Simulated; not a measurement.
# SiS2 (model cell, started as fluorite): the cell at rest

Task: relax SiS2 (model cell, started as fluorite) tightly.

Calculated with an electronic-structure code; DFT PBEsol, scalar-relativistic, plane waves, PAW.

Report form: the programs' logs are mostly left out.

The structure was built from a prototype and need not be the compound's stable phase.

## 1. The structure

The structure is cubic, space group Fm-3m (No. 225). Conventional cell: a = 5.328 Å, b = 5.328 Å, c = 5.328 Å, α = 90.00°, β = 90.00°, γ = 90.00°. Si has 8 S at 2.31 Å nearest. S has 4 Si at 2.31 Å nearest. Farther neighbours and most contacts between anions are not listed.

As a file:

```cif
data_structure
_symmetry_space_group_name_H-M 'P 1'
_symmetry_Int_Tables_number 1
_cell_length_a 3.7676
_cell_length_b 3.7676
_cell_length_c 3.7676
_cell_angle_alpha 60.000
_cell_angle_beta 60.000
_cell_angle_gamma 60.000
_cell_volume 37.82
loop_
_atom_site_label
_atom_site_type_symbol
_atom_site_fract_x
_atom_site_fract_y
_atom_site_fract_z
_atom_site_occupancy
Si1 Si 0.00000 0.00000 0.00000 1
S2 S 0.25000 0.25000 0.25000 1
S3 S 0.75000 0.75000 0.75000 1
```

## 2. A coarse first look

A quick single point on a coarse mesh tells whether the cell has a gap and how far it is from rest, which sets the k mesh and smearing that follow.

input.yaml reads:

```yaml
crystal:
  lattice:
    - [0.0, 2.66413, 2.66413]
    - [2.66413, 0.0, 2.66413]
    - [2.66413, 2.66413, 0.0]
  atoms:
    - { symbol: Si, position: [0.0, 0.0, 0.0] }
    - { symbol: S, position: [0.25, 0.25, 0.25] }
    - { symbol: S, position: [0.75, 0.75, 0.75] }
kpoints:
  mp_grid: { grid: [6, 6, 6] }
hamiltonian:
  xc: pbesol
scf:
  occupations: { method: gaussian, width: 0.1 }
output:
  forces: true
  stress: true
  eigenvalues: true
```

Launch:

```bash
> dft run input.yaml --threads 4 --pin off --max-ram 7168MiB --backend cpu --events-out ev --progress --plain --runs-dir out
```

Run time: 0.17 s. Hardware: 4 threads of AMD EPYC 9R45, shared host; peak memory 0.33 GiB; 0.4 s of CPU time.

This step gave:

* pressure: 38.99 GPa
* volume per atom: 12.61 Å³
* gap on the k-mesh: 0 eV

The coarse mesh shows no gap and a pressure of 39.0 GPa.

## 3. Coarse relaxation

The start is far from rest, so a relaxation with loose tolerances brings it close first.

input.yaml, as its differences from that of step 2:

```diff
@@ -19 +19,6 @@
   eigenvalues: true
+relax:
+  adjacent_minimum: "off"
+  f_tol: 0.05
+  max_steps: 80
+  cell: { stress_tol: 0.5 }
```

Elapsed: 0.72 s, on 4 threads; peak memory 0.37 GiB; 2 s of CPU time.

Relaxation path:

```
step  energy less that of the first step (eV)  largest force component (eV/Å)  pressure (GPa)  volume (Å³)
   1                                   0.0000                          0.0000           38.99        37.82
   2                                  -0.7770                          0.0000           16.25        42.50
   3                                  -1.0315                          0.0000            4.59        46.61
   4                                  -1.0624                          0.0000            0.93        48.46
   5                                  -1.0639                          0.0000            0.01        49.00
  6*                                  -1.0696                          0.0000            0.16        49.00
```

Relaxation steps marked * repeat the geometry before them on a plane-wave basis chosen anew for their cell, so energy and pressure can jump there.

The run keeps the 48 symmetry operations that it works with, so distortions that break them were not tested.

```
conventional cell, symmetrised  before  after   change
                         a (Å)   5.328  5.809   +9.0 %
                         b (Å)   5.328  5.809   +9.0 %
                         c (Å)   5.328  5.809   +9.0 %
              volume (Å³/atom)   12.61  16.33  +29.6 %
```

Final coordinates:

```xyz
3
Lattice="0.0000 2.9043 2.9043 2.9043 0.0000 2.9043 2.9043 2.9043 0.0000" Properties=species:S:1:pos:R:3 pbc="T T T"
Si    0.0000    0.0000    0.0000
S     1.4522    1.4522    1.4522
S     4.3565    4.3565    4.3565
```

This step gave:

* pressure: 0.1619 GPa
* volume per atom: 16.33 Å³

In this step the volume went from 12.61 to 16.33 Å³/atom.

## 4. Relaxation

Harmonic phonons are second derivatives at a point where the forces vanish, and they are wanted at zero stress, so atoms and cell are relaxed first.

input.yaml, the sections that differ from step 3:

```yaml
crystal:
  lattice:
    - [0.0, 2.9043487638, 2.9043487638]
    - [2.9043487638, 0.0, 2.9043487638]
    - [2.9043487638, 2.9043487638, 0.0]
  atoms:
    - { symbol: Si, position: [0.0, 0.0, 0.0] }
    - { symbol: S, position: [0.25, 0.25, 0.25] }
    - { symbol: S, position: [0.75, 0.75, 0.75] }
kpoints:
  mp_grid: { grid: [12, 12, 12] }
relax:
  adjacent_minimum: "off"
  f_tol: 0.005
  max_steps: 80
  cell: { stress_tol: 0.05 }
# hamiltonian, scf, output: as in step 3
```

Wall time 1.2 s (4 threads); peak memory 0.44 GiB; 4 s of CPU time.

Relaxation path:

```
step  energy less that of the first step (eV)  largest force component (eV/Å)  pressure (GPa)  volume (Å³)
   1                                   0.0000                          0.0000            1.40        49.00
   2                                  -0.0031                          0.0000            0.46        49.53
   3                                  -0.0034                          0.0000            0.01        49.80
  4*                                  -0.0035                          0.0000            0.01        49.80
```

Relaxation steps marked * repeat the geometry before them on a plane-wave basis chosen anew for their cell, so energy and pressure can jump there.

Forces are held to the 48 operations that the run works with; a distortion that breaks them can't arise in this run.

```
conventional cell, symmetrised  before  after  change
                         a (Å)   5.809  5.840  +0.5 %
                         b (Å)   5.809  5.840  +0.5 %
                         c (Å)   5.809  5.840  +0.5 %
              volume (Å³/atom)   16.33  16.60  +1.6 %
```

The relaxed structure:

```xyz
3
Lattice="0.0000 2.9201 2.9201 2.9201 0.0000 2.9201 2.9201 2.9201 0.0000" Properties=species:S:1:pos:R:3 pbc="T T T"
Si    0.0000    0.0000    0.0000
S     1.4601    1.4601    1.4601
S     4.3802    4.3802    4.3802
```

This step gave:

- pressure: 0.01404 GPa
- volume per atom: 16.60 Å³

In this step the volume went from 16.33 to 16.60 Å³/atom.

## 5. Tight relaxation

Phonons need a cell at rest on their own settings, so the relaxation is repeated with tight tolerances on forces and stress on the k mesh and occupations of the first response run.

input.yaml, the sections that differ from step 4:

```yaml
crystal:
  lattice:
    - [0.0, 2.9201004363, 2.9201004363]
    - [2.9201004363, 0.0, 2.9201004363]
    - [2.9201004363, 2.9201004363, 0.0]
  atoms:
    - { symbol: Si, position: [0.0, 0.0, 0.0] }
    - { symbol: S, position: [0.25, 0.25, 0.25] }
    - { symbol: S, position: [0.75, 0.75, 0.75] }
scf:
  occupations: { method: methfessel_paxton, width: 0.15 }
relax:
  adjacent_minimum: "off"
  f_tol: 0.001
  max_steps: 60
  cell: { stress_tol: 0.01 }
# kpoints, hamiltonian, output: as in step 4
```

Elapsed: 0.68 s, on 4 threads; peak memory 0.43 GiB.

Little changed from the start: no atom moved by 0.005 Å and no cell edge by 0.1 %.

This step gave:

```yaml
pressure: -0.002203 GPa
```

The forces vanish by symmetry and the pressure is -0.002 GPa, within the tolerances set. The cell now holds 16.60 Å³/atom.

## 6. What came out

```json
{
  "space group after relaxation (within 0.01 Å)": "Fm-3m",
  "lattice constant a": "5.840 Å",
  "lattice constant b": "5.840 Å",
  "lattice constant c": "5.840 Å",
  "volume per atom": "16.6 Å³"
}
```

The forces vanish by symmetry and the pressure is -0.002 GPa, within the tolerances set. The cell now holds 16.60 Å³/atom. The relaxation keeps the symmetry of its start, so it says nothing on stability against lower symmetry. The starting cell was built on a prototype and not taken from a measurement, so the phase need not exist.

[Logs are printed without paths, hosts, clocks, repeated set-up lines and the standing remarks that a program may print on its own settings, such as how far it seeks lower states.]

[Hosts, paths, dates, database ids (printed as entryN), source tags and the programs' standing remarks are cut or masked in the printed files.]
